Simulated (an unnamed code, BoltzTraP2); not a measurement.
**Carriers in NaBeF3 (invented, perovskite type)**

Wanted: the gap, valleys, effective masses and constant-relaxation-time transport of NaBeF3 (invented, perovskite type).

Calculated with the unnamed code; DFT PBE, scalar-relativistic, plane waves, PAW.

## 1. The starting structure

Symmetry: Pm-3m, No. 221, cubic system. Conventional cell: a = 3.560 Å, b = 3.560 Å, c = 3.560 Å, α = 90.00°, β = 90.00°, γ = 90.00°. Nearest to Na lie 12 F at 2.52 Å. Be has 6 F at 1.78 Å nearest. F has 2 Be at 1.78 Å and 4 Na at 2.52 Å nearest. Farther neighbours and most contacts between anions are not listed.

## 2. A first look on a coarse mesh

A coarse mesh with broad smearing shows cheaply whether there is a gap and how far the cell is from rest. The later settings follow from it.

input.yaml reads:

```yaml
crystal:
  lattice:
    - [3.56, 0.0, 0.0]
    - [0.0, 3.56, 0.0]
    - [0.0, 0.0, 3.56]
  atoms:
    - { symbol: Na, position: [0.0, 0.0, 0.0] }
    - { symbol: Be, position: [0.5, 0.5, 0.5] }
    - { symbol: F, position: [0.5, 0.5, 0.0] }
    - { symbol: F, position: [0.5, 0.0, 0.5] }
    - { symbol: F, position: [0.0, 0.5, 0.5] }
kpoints:
  mp_grid: { grid: [6, 6, 6] }
hamiltonian:
  xc: pbe
scf:
  occupations: { method: gaussian, width: 0.1 }
output:
  forces: true
  stress: true
  eigenvalues: true
```

Command:

```console
dft run input.yaml --threads 4 --pin off --max-ram 9216MiB --backend cpu --events-out ev --progress --plain --runs-dir out
```

Numbers of over 12 decimals in the logs are rounded to 6 here.

What it wrote:

```text
Engine: dft, x86_64-unknown-linux-gnu
Pseudopotentials: kind: paw
Pseudopotential: Na, paw, valence charge 9, recommended cutoff 420 eV (normal), Na.paw
Pseudopotential: Be, paw, valence charge 2, recommended cutoff 420 eV (normal), Be.paw
Pseudopotential: F, paw, valence charge 7, recommended cutoff 420 eV (normal), F.paw
Functional definition: PBE
  parameter kappa = 0.804
  parameter beta = 0.066725
  exchange = pbe_x(kappa = kappa, mu = beta*pi^2/3)
  correlation = pbe_c(beta = beta)
Crystal: 5 atoms, lattice volume = 45.118 Å³
Basis set: ecut = 420 eV, 895 PW (Γ), exchange–correlation on 48×48×48 points (8 copies of the dense FFT grid, shifted against one another)
Bands: 21, of which v1, the nominal top of the filled ones, is band 16 counted from 1 (15 counted from 0)
Symmetry: 48 space group operations
Space group: Pm-3m (ITA 221), of the structure as read, at distance tolerance 3.6e-5 Å
k-points: 20 of 216
Non-local potential: Na, projectors of the file, l = 0: 3, l = 1: 2, l = 2: 1
Non-local potential: Be, projectors of the file, l = 0: 2, l = 1: 2, l = 2: 1
Non-local potential: F, projectors of the file, l = 0: 2, l = 1: 2, l = 2: 1
PAW form: soft (Blöchl's): semilocal exchange-correlation on the pseudo side does not see the compensation charge
PAW one-centre angular grid: Na, 110 points (default); XC on 64 Gauss nodes
PAW one-centre angular grid: Be, 110 points (default); XC on 64 Gauss nodes
PAW one-centre angular grid: F, 110 points (default); XC on 64 Gauss nodes
Initial density: superposition of atomic densities (neutral atoms: chi_scale 0, normalization atom), corrected by the library's trained network
Initial wavefunctions: pseudopotential atomic-orbital guess
Functional: x = pbe(κ = 0.804, μ = 0.219515), c = pbe(β = 0.066725)
SCF iter   1: F=—  HF=-4010.284874 eV  |F-HF|=—  |Δ(HF+E_count)|=         —  Δρ=1.55e-3  dr2=1.82e-3  ethr=1.77e-3  ⟨swp⟩=5.6  Hψ=2135  notcnv=0
preconditioner: auto → Resta (q_TF=auto, 2.576 Å⁻¹)  ε∞=2.8  [insulator: Δε(μ)=7.527 eV  Ē_g=22.843 eV  σ=0.100 eV  W_gap=1.00  n_scr=18 (ndim 8)  ℏωp=30.3 eV  f_vac=0.019  D(μ)=0.00/eV (n_scr^D=0)  ε∞_Penn≈2.8]
SCF iter   2: F=—  HF=-4010.284474 eV  |F-HF|=—  |Δ(HF+E_count)|=   4.00e-4  Δρ=9.29e-4  dr2=5.72e-4  ethr=5.67e-6  ⟨swp⟩=1.6  Hψ=640  notcnv=0
SCF iter   3: F=—  HF=-4010.284367 eV  |F-HF|=—  |Δ(HF+E_count)|=   1.07e-4  Δρ=8.37e-4  dr2=1.97e-4  ethr=1.79e-6  ⟨swp⟩=2.0  Hψ=655  notcnv=0
automatic band count: iteration 3 solves 20 bands in place of 21: the levels show a gap, and the empty bands left out lie too high to hold charge; the band table lists the bands solved (type scf.n_extra_bands for more)
SCF iter   4: F=—  HF=-4010.284304 eV  |F-HF|=—  |Δ(HF+E_count)|=   6.29e-5  Δρ=2.69e-4  dr2=2.13e-5  ethr=6.17e-7  ⟨swp⟩=2.6  Hψ=615  notcnv=0
SCF iter   5: F=—  HF=-4010.284301 eV  |F-HF|=—  |Δ(HF+E_count)|=   2.83e-6  Δρ=6.74e-5  dr2=1.44e-6  ethr=6.65e-8  ⟨swp⟩=2.0  Hψ=696  notcnv=0
SCF iter   6: F=—  HF=-4010.284301 eV  |F-HF|=—  |Δ(HF+E_count)|=   1.61e-7  Δρ=2.80e-5  dr2=2.34e-7  ethr=4.50e-9  ⟨swp⟩=2.2  Hψ=637  notcnv=0
SCF iter   7: F=-4010.284301 eV  HF=-4010.284301 eV  |F-HF|=6.36e-8  |Δ(HF+E_count)|=   6.74e-8  Δρ=1.54e-5  dr2=8.64e-8  ethr=3.13e-10  ⟨swp⟩=3.5  Hψ=1157  notcnv=0
SCF 1 converged in 7 iterations: F = -4010.284301 eV  dr2 = 8.64e-8
  greatest PAW one-centre occupation: 0.999 electrons in one spin orbital (limit 2), on the Na atom at site 0 (counted from 0), in its partial waves of l = 0
SCF converged after 7 iterations
Free energy (F): -4010.284301 eV
Harris-Foulkes:  -4010.284301 eV  (|F-HF|=6.36e-8)
Internal energy: -4010.284301 eV  (E = F + TS)
E sigma→0 (E₀):  -4010.284301 eV
Fermi energy:    6.816178 eV
--- Per-component energies (eV) ---
  E_band       = -277.245450
  E_kinetic    = 764.418190
  E_local      = -2622.748506  (includes V_loc(G=0)·N_el)
  E_nonlocal   = 339.222547
  E_hartree    = 930.891047
  E_xc         = -299.597568
  E_vxc        = -379.780157  (∫ρ·V_xc dr)
  E_paw        = -924.840324  (= ΣΔE_a)
  E_vpaw       = -240.156169  (= ΣTr[D̂ρ^β])
  E_aug_tail   = 0.005967  (compensation charges beyond the density's cutoff)
  E_ewald      = -2197.635655
  E_smearing   = -0.000000  (= −TS)
  E_closure    = -0.000000  (closes the sum)
  Σ components = -4010.284301   (vs F -4010.284301, Δ=0.00e0)
--- Forces (eV/Å), atoms counted from 1 ---
  atom   1  Na    -0.00000000     0.00000000     0.00000000
  atom   2  Be     0.00000000     0.00000000     0.00000000
  atom   3  F      0.00000000     0.00000000    -0.00000000
  atom   4  F     -0.00000000    -0.00000000     0.00000000
  atom   5  F      0.00000000     0.00000000     0.00000000
  max |Σ_I F_I| component: 3.81e-29 eV/Å
--- Stress (GPa, compression-positive) ---
        0.757864      -0.000000       0.000000
       -0.000000       0.757864       0.000000
        0.000000      -0.000000       0.757864
  P = ⅓ Tr σ = 0.7579 GPa (7.579 kbar)
--- Band table (eV; the first three rows and the last of 20) ---
  k-point 0: bands = [... 12 lower, 2.0817, 2.3944, 2.3944, 2.3944, 10.5812, 15.1787, 18.2151, 18.2151]
  k-point 1: bands = [... 12 lower, 1.9954, 2.0401, 2.3312, 2.3312, 11.1286, 15.4455, 17.6248, 18.6452]
  k-point 2: bands = [... 12 lower, 1.7024, 1.8281, 2.2749, 2.2749, 12.4901, 15.6850, 16.8547, 19.4679]
  k-point 19: bands = [... 12 lower, 1.8732, 3.0496, 3.0496, 3.0496, 14.7803, 14.7803, 14.7803, 15.3787]
```

Wall time 0.19 s (4 threads of AMD EPYC 9R45 (Zen 5), shared host); peak memory 0.36 GiB; 0.47 s of CPU time.

The column dr2 measures how far the density is from self-consistency, as an energy; F and HF (Harris–Foulkes) agree once it is small.

A gap read on the k-mesh alone can miss the band edges.

This step gave:

* free energy: -4010.2843 eV
* pressure: 0.7579 GPa
* energy per atom: -802.0569 eV
* volume per atom: 9.024 Å³
* VBM k: -0.5, -0.5, -0.5
* CBM k: 0, 0, 0
* gap on the ground-state mesh: 7.532 eV
* direct gap on the ground-state mesh: 8.187 eV

The cell starts near rest (0.8 GPa), and the mesh shows a gap of 7.53 eV.

## 3. Relaxation

Gaps and masses hang on the geometry, which is therefore relaxed at this level first.

input.yaml, as its differences from that of step 2:

```diff
@@ -16,3 +16,3 @@
 scf:
-  occupations: { method: gaussian, width: 0.1 }
+  occupations: { method: gaussian, width: 0.02 }
 output:
@@ -21 +21,6 @@
   eigenvalues: true
+relax:
+  adjacent_minimum: "off"
+  f_tol: 0.005
+  max_steps: 80
+  cell: { stress_tol: 0.05 }
```

What it wrote:

```text
[...]
Crystal: 5 atoms, lattice volume = 45.118 Å³
Basis set: ecut = 420 eV, 895 PW (Γ), exchange–correlation on 48×48×48 points (8 copies of the dense FFT grid, shifted against one another)
Bands: 21, of which v1, the nominal top of the filled ones, is band 16 counted from 1 (15 counted from 0)
Symmetry: 48 space group operations
[...]
k-points: 20 of 216
[...]
SCF iter   1: F=—  HF=-4010.284839 eV  |F-HF|=—  |Δ(HF+E_count)|=         —  Δρ=1.56e-3  dr2=1.83e-3  ethr=1.77e-3  ⟨swp⟩=6.5  Hψ=2201  notcnv=0
[...]
SCF iter   7: F=-4010.284301 eV  HF=-4010.284301 eV  |F-HF|=6.28e-8  |Δ(HF+E_count)|=   6.71e-8  Δρ=1.53e-5  dr2=8.50e-8  ethr=3.13e-10  ⟨swp⟩=6.5  Hψ=1452  notcnv=0
SCF 1 converged in 7 iterations: F = -4010.284301 eV  dr2 = 8.50e-8
[...]
relax step   1: F+E_penalty+E_count = -4010.28430092 eV  Δ(F+E_penalty+E_count) = +0.000e0 eV  max|allowed force component| = 1.039e-28 eV/Å  Δτ_max = 0.0000 Å  P = +0.758 GPa  Ω = 45.118 Å³  (7 SCF iters, dr2 threshold 1.00e-7 eV, accepted)
Crystal: 5 atoms, lattice volume = 45.262 Å³
[...]
iter 1 solved again at ethr=1.03e-7 eV; its pass at ethr=3.10e-3 eV (dr2=3.31e-5 eV) is discarded
[...]
SCF iter   4: F=-4010.284088 eV  HF=-4010.284088 eV  |F-HF|=7.97e-8  |Δ(HF+E_count)|=   1.69e-7  Δρ=2.33e-5  dr2=1.37e-7  ethr=1.56e-9  ⟨swp⟩=5.0  Hψ=1755  notcnv=0
SCF 2 converged in 4 iterations: F = -4010.284088 eV  dr2 = 1.37e-7
relax step   2: F+E_penalty+E_count = -4010.28408817 eV  Δ(F+E_penalty+E_count) = +2.127e-4 eV  max|allowed force component| = 9.065e-30 eV/Å  Δτ_max = 0.0000 Å  P = +0.391 GPa  Ω = 45.262 Å³  energy of the carried Pulay correction = -7.281e-4 eV  (4 SCF iters, dr2 threshold 5.00e-7 eV, accepted)
Crystal: 5 atoms, lattice volume = 45.417 Å³
[...]
SCF iter   4: F=-4010.283497 eV  HF=-4010.283497 eV  |F-HF|=7.39e-8  |Δ(HF+E_count)|=   1.69e-7  Δρ=2.27e-5  dr2=1.30e-7  ethr=1.20e-9  ⟨swp⟩=5.0  Hψ=1768  notcnv=0
SCF 3 converged in 4 iterations: F = -4010.283497 eV  dr2 = 1.30e-7
relax step   3: F+E_penalty+E_count = -4010.28349680 eV  Δ(F+E_penalty+E_count) = +5.914e-4 eV  max|allowed force component| = 7.777e-30 eV/Å  Δτ_max = 0.0000 Å  P = +0.002 GPa  Ω = 45.417 Å³  energy of the carried Pulay correction = -1.508e-3 eV  (4 SCF iters, dr2 threshold 3.83e-7 eV, accepted)
[...]
relax step   4: F+E_penalty+E_count = -4010.28522812 eV  Δ(F+E_penalty+E_count) = -1.731e-3 eV  max|allowed force component| = 4.516e-30 eV/Å  Δτ_max = 0.0000 Å  P = +0.077 GPa  Ω = 45.417 Å³  stress off target by 7.73e-2 GPa  SCF on the basis re-selected at this cell (its energy is not comparable with the rows above)  (7 SCF iters)
[...]
relax step   5: F+E_penalty+E_count = -4010.28508176 eV  Δ(F+E_penalty+E_count) = +1.464e-4 eV  max|allowed force component| = 3.645e-29 eV/Å  Δτ_max = 0.0000 Å  P = +0.004 GPa  Ω = 45.448 Å³  energy of the carried Pulay correction = -1.542e-4 eV  (5 SCF iters, dr2 threshold 1.49e-8 eV, accepted)
[...]
SCF iter   9: F=-4010.285117 eV  HF=-4010.285117 eV  |F-HF|=2.46e-11  |Δ(HF+E_count)|=  3.55e-11  Δρ=3.69e-7  dr2=4.08e-11  ethr=1.00e-12  ⟨swp⟩=2.4  Hψ=1443  notcnv=0
SCF 6 converged in 9 iterations: F = -4010.285117 eV  dr2 = 4.08e-11
relax step   6: F+E_penalty+E_count = -4010.28511747 eV  Δ(F+E_penalty+E_count) = -3.571e-5 eV  max|allowed force component| = 1.210e-29 eV/Å  Δτ_max = 0.0000 Å  P = +0.008 GPa  Ω = 45.448 Å³  stress off target by 7.81e-3 GPa  SCF on the basis re-selected at this cell (its energy is not comparable with the rows above)  (9 SCF iters)
[...]
SCF converged after 9 iterations
Free energy (F): -4010.285117 eV
[...]
Internal energy: -4010.285117 eV  (E = F + TS)
E sigma→0 (E₀):  -4010.285117 eV
Fermi energy:    6.709625 eV
[...]
--- Stress (GPa, compression-positive) ---
        0.007814       0.000000      -0.000000
        0.000000       0.007814       0.000000
       -0.000000       0.000000       0.007814
  P = ⅓ Tr σ = 0.0078 GPa (0.078 kbar)
--- Band table (eV; the first three rows and the last of 20) ---
  k-point 0: bands = [... 12 lower, 2.0141, 2.3210, 2.3210, 2.3210, 10.4476, 15.0293, 18.1084, 18.1084, ... 1 higher]
  k-point 1: bands = [... 12 lower, 1.9291, 1.9689, 2.2588, 2.2588, 10.9929, 15.2953, 17.5016, 18.5352, ... 1 higher]
  k-point 2: bands = [... 12 lower, 1.6389, 1.7641, 2.2038, 2.2038, 12.3496, 15.5344, 16.7181, 19.3174, ... 1 higher]
  k-point 19: bands = [... 12 lower, 1.8006, 2.9716, 2.9716, 2.9716, 14.6479, 14.6479, 14.6479, 15.2597, ... 1 higher]
--- Relaxed structure (4 steps of the walk, 4 accepted, 2 SCFs on fresh bases) ---
  F+E_penalty+E_count = -4010.28511747 eV   max|allowed force component| = 1.210e-29 eV/Å   (the final SCF, on the basis selected at the relaxed cell)
  cell:  # Å, volume = 45.4476 Å³
    - [3.568647, 0, 0]
    - [0, 3.568647, 0]
    - [0, 0, 3.568647]
  atoms:
    - { symbol: Na, position: [0, 0, 0] }
    - { symbol: Be, position: [0.500000, 0.500000, 0.500000] }
    - { symbol: F, position: [0.500000, 0.500000, 0] }
    - { symbol: F, position: [0.500000, 0, 0.500000] }
    - { symbol: F, position: [0, 0.500000, 0.500000] }
```

Elapsed: 1.1 s, on 4 threads; peak memory 0.38 GiB; 3 s of CPU time.

Relaxation path:

```tsv
step	energy less that of the first step (eV)	largest force component (eV/Å)	pressure (GPa)	volume (Å³)
1	0.0000	0.0000	0.76	45.12
2	0.0002	0.0000	0.39	45.26
3	0.0008	0.0000	0.00	45.42
4*	-0.0009	0.0000	0.08	45.42
5	-0.0008	0.0000	0.00	45.45
6*	-0.0008	0.0000	0.01	45.45
```

Relaxation steps marked * repeat the geometry before them on a plane-wave basis chosen anew for their cell, so energy and pressure can jump there.

The run keeps the 48 symmetry operations that it works with, so distortions that break them were not tested.

```tsv
conventional cell, symmetrised	before	after	change
a (Å)	3.560	3.569	+0.2 %
b (Å)	3.560	3.569	+0.2 %
c (Å)	3.560	3.569	+0.2 %
volume (Å³/atom)	9.02	9.09	+0.7 %
```

The relaxed structure:

```cif
data_structure
_symmetry_space_group_name_H-M 'P 1'
_symmetry_Int_Tables_number 1
_cell_length_a 3.5686
_cell_length_b 3.5686
_cell_length_c 3.5686
_cell_angle_alpha 90.000
_cell_angle_beta 90.000
_cell_angle_gamma 90.000
_cell_volume 45.45
loop_
_atom_site_label
_atom_site_type_symbol
_atom_site_fract_x
_atom_site_fract_y
_atom_site_fract_z
_atom_site_occupancy
Na1 Na 0.00000 0.00000 0.00000 1
Be2 Be 0.50000 0.50000 0.50000 1
F3 F 0.50000 0.50000 0.00000 1
F4 F 0.50000 0.00000 0.50000 1
F5 F 0.00000 0.50000 0.50000 1
```

This step gave:

```
free energy                         : -4010.2851 eV
pressure                            : 0.007814 GPa
energy per atom                     : -802.0570 eV
volume per atom                     : 9.090 Å³
gap on the ground-state mesh        : 7.476 eV
direct gap on the ground-state mesh : 8.127 eV
```

The cell grew by 0.7 % in volume.

## 4. Tight relaxation

The runs that follow take small differences, which need a base closer to rest than an ordinary relaxation gives.

input.yaml reads:

```yaml
crystal:
  lattice:
    - [3.5686473558, 0.0, 0.0]
    - [0.0, 3.5686473558, 0.0]
    - [0.0, 0.0, 3.5686473558]
  atoms:
    - { symbol: Na, position: [0.0, 0.0, 0.0] }
    - { symbol: Be, position: [0.5, 0.5, 0.5] }
    - { symbol: F, position: [0.5, 0.5, 0.0] }
    - { symbol: F, position: [0.5, 0.0, 0.5] }
    - { symbol: F, position: [0.0, 0.5, 0.5] }
kpoints:
  mp_grid: { grid: [6, 6, 6] }
hamiltonian:
  xc: pbe
scf:
  occupations: { method: fixed }
output:
  forces: true
  stress: true
  eigenvalues: true
relax:
  adjacent_minimum: "off"
  f_tol: 0.001
  max_steps: 60
  cell: { stress_tol: 0.01 }
```

What it wrote:

```text
[...]
Crystal: 5 atoms, lattice volume = 45.448 Å³
Basis set: ecut = 420 eV, 895 PW (Γ), exchange–correlation on 48×48×48 points (8 copies of the dense FFT grid, shifted against one another)
Bands: 21, of which v1, the nominal top of the filled ones, is band 16 counted from 1 (15 counted from 0)
Symmetry: 48 space group operations
[...]
k-points: 20 of 216
[...]
--- Relaxed structure (1 steps of the walk, 1 accepted, 1 SCFs on fresh bases) ---
[...]
cell:  # Å, volume = 45.4476 Å³
    - [3.5686473558, 0.0, 0.0]
    - [0.0, 3.5686473558, 0.0]
    - [0.0, 0.0, 3.5686473558]
  atoms:
    - { symbol: Na, position: [0.0, 0.0, 0.0] }
    - { symbol: Be, position: [0.5, 0.5, 0.5] }
    - { symbol: F, position: [0.5, 0.5, 0.0] }
    - { symbol: F, position: [0.5, 0.0, 0.5] }
    - { symbol: F, position: [0.0, 0.5, 0.5] }
[key lines of the parts left out:]
SCF converged after 10 iterations
Free energy (F): -4010.285117 eV
Fermi energy:    2.971588 eV
P = ⅓ Tr σ = 0.0078 GPa (0.078 kbar)
```

Run time: 0.41 s. Hardware: 4 threads; peak memory 0.37 GiB.

Little changed from the start: no atom moved by 0.005 Å and no cell edge by 0.1 %.

Numbers from this step:

```yaml
pressure: 0.007789 GPa
```

## 5. Band mesh and path

A mesh of 14×14×14 points at fixed density shows where the extrema lie and feeds the interpolation.

input.yaml, the sections that differ from step 4:

```yaml
kpoints:
  mp_grid: { grid: [6, 6, 6] }
  band_path:
    path:
      - [[0.0, 0.0, 0.0], [0.0, 0.5, 0.0], [0.5, 0.5, 0.0], [0.0, 0.0, 0.0], [0.5, 0.5, 0.5], [0.0, 0.5, 0.0]]
      - [[0.5, 0.5, 0.5], [0.5, 0.5, 0.0]]
    npoints: 8
scf:
  occupations: { method: gaussian, width: 0.01 }
  n_extra_bands: 11
output:
  eigenvalues: true
  boltztrap: { nscf_kmesh: [14, 14, 14] }
checkpoint:
  read: start.run
  write: ck
  compress: false
  write_wavefunctions: false
  write_every: 100000
# crystal, hamiltonian: as in step 4
# relax: removed
```

What it wrote:

```text
Warning: checkpoint.read: basis.xc_grid differs: saved 2, current 1 (points along each axis for each point of the dense box; where the key is left out runs that use forces, runs that use the stress, dielectric runs by a finite field, finite-displacement phonons, runs of phonons.displacement_patterns under a GGA or a meta-GGA, phonons by method: dfpt, dielectric runs by the response, runs on support functions, runs on [...]
[...]
Crystal: 5 atoms, lattice volume = 45.448 Å³
Basis set: ecut = 420 eV, 895 PW (Γ)
Bands: 27, of which v1, the nominal top of the filled ones, is band 16 counted from 1 (15 counted from 0)
Symmetry: 48 space group operations
[...]
k-points: 20 of 216
[...]
SCF iter   1: F=—  HF=-4010.286193 eV  |F-HF|=—  |Δ(HF+E_count)|=         —  Δρ=4.57e-5  dr2=6.30e-7  ethr=9.45e-7  ⟨swp⟩=3.0  Hψ=3994  notcnv=0
eigensolver tolerance schedule: the retry pair's looser diagonalisation over-reported the residual by 478.73 of it (diagonalisation noise at 0.17 of the residual, at the tolerance the schedule requests for it); recorded, not acted on — ethr = c·dr2/N_el stays at c = 1.0e-1
[...]
SCF iter   2: F=—  HF=-4010.286195 eV  |F-HF|=—  |Δ(HF+E_count)|=   1.30e-6  Δρ=1.36e-5  dr2=3.78e-8  ethr=3.13e-10  ⟨swp⟩=1.1  Hψ=1404  notcnv=0
SCF iter   3: F=-4010.286195 eV  HF=-4010.286195 eV  |F-HF|=6.09e-9  |Δ(HF+E_count)|=   1.75e-8  Δρ=6.39e-6  dr2=1.17e-8  ethr=1.18e-10  ⟨swp⟩=1.0  Hψ=1349  notcnv=0
SCF 1 converged in 3 iterations: F = -4010.286195 eV  dr2 = 1.17e-8
[...]
NSCF: frozen V_eff on 50 k-points
[...]
SCF converged after 3 iterations
Free energy (F): -4010.286195 eV
[...]
Internal energy: -4010.286195 eV  (E = F + TS)
E sigma→0 (E₀):  -4010.286195 eV
Fermi energy:    6.710514 eV
[...]
--- Band table (eV; the first three rows and the last of 20) ---
  k-point 0: bands = [... 12 lower, 2.0148, 2.3217, 2.3217, 2.3217, 10.4487, 15.0320, 18.1098, 18.1098, ... 7 higher]
  k-point 1: bands = [... 12 lower, 1.9298, 1.9697, 2.2595, 2.2595, 10.9940, 15.2979, 17.5029, 18.5366, ... 7 higher]
  k-point 2: bands = [... 12 lower, 1.6396, 1.7648, 2.2045, 2.2045, 12.3507, 15.5360, 16.7202, 19.3197, ... 7 higher]
  k-point 19: bands = [... 12 lower, 1.8013, 2.9723, 2.9723, 2.9723, 14.6497, 14.6497, 14.6497, 15.2599, ... 7 higher]
```

Wall time 0.62 s (4 threads); peak memory 0.39 GiB; 2 s of CPU time.

Numbers from this step:

| Quantity | Value |
| --- | --- |
| free energy | -4010.2862 eV |
| energy per atom | -802.0572 eV |

The electronic bands at the labelled points (eV, zero at the Fermi level of the run; v1 is the highest filled band, c1 the lowest empty one):

```tsv
point	v4	v3	v2	v1	c1
Γ	-4.70	-4.39	-4.39	-4.39	3.74
halfway	-4.92	-4.86	-4.49	-4.49	4.89
X	-5.25	-5.03	-4.52	-4.52	7.32
halfway	-5.25	-4.85	-4.72	-4.18	7.76
M	-5.25	-5.25	-4.92	-3.75	8.49
halfway	-4.98	-4.74	-4.71	-4.24	5.76
Γ	-4.70	-4.39	-4.39	-4.39	3.74
halfway	-5.73	-4.24	-4.24	-4.23	6.35
R	-4.91	-3.74	-3.74	-3.74	7.94
halfway	-5.28	-4.38	-4.23	-4.08	7.96
X	-5.25	-5.03	-4.52	-4.52	7.32
jump to R	-4.91	-3.74	-3.74	-3.74	7.94
halfway	-4.92	-4.23	-4.23	-3.75	8.24
M	-5.25	-5.25	-4.92	-3.75	8.49
```

The electronic bands as a text plot (rows in eV):

```
    8.2 |            +++++                   ++++++++     +++++++
    7.5 |       +++++     +                ++        +++++
    6.9 |      +           +              +
    6.2 |     +                         ++
    5.6 |    +              ++        ++
    4.9 |   +                 +
    4.3 | ++                   +     +
    3.7 |+                      +++++
    3.0 |
    2.4 |
    1.7 |
    1.1 |
    0.4 |
   -0.2 |
   -0.8 |
   -1.5 |
   -2.1 |
   -2.8 |
   -3.4 |
   -4.1 |           ***********       ****************    *******
   -4.7 |*******************************      ***   *************
   -5.3 |   ********************     ***   ***  ******  ** **   *
   -6.0 |     ****  **    * **        *****       ****** *   ****
   -6.6 |         **       *              *********** *** ****
         Γ      X      M          Γ            R        X|R     M
```

The path shows an indirect gap of 7.48 eV (valence top at R, conduction bottom at Γ). The least direct gap is 8.13 eV.

(Continued in part 2 of 2.)

[Launcher and loader lines and one remark on files are left out of these logs.]

[Logs are printed without paths, hosts, clocks, repeated set-up lines and the standing remarks that a program may print on its own settings, such as how far it seeks lower states.]

[Hosts, paths, dates, database ids (printed as entryN), source tags and the programs' standing remarks are cut or masked in the printed files.]
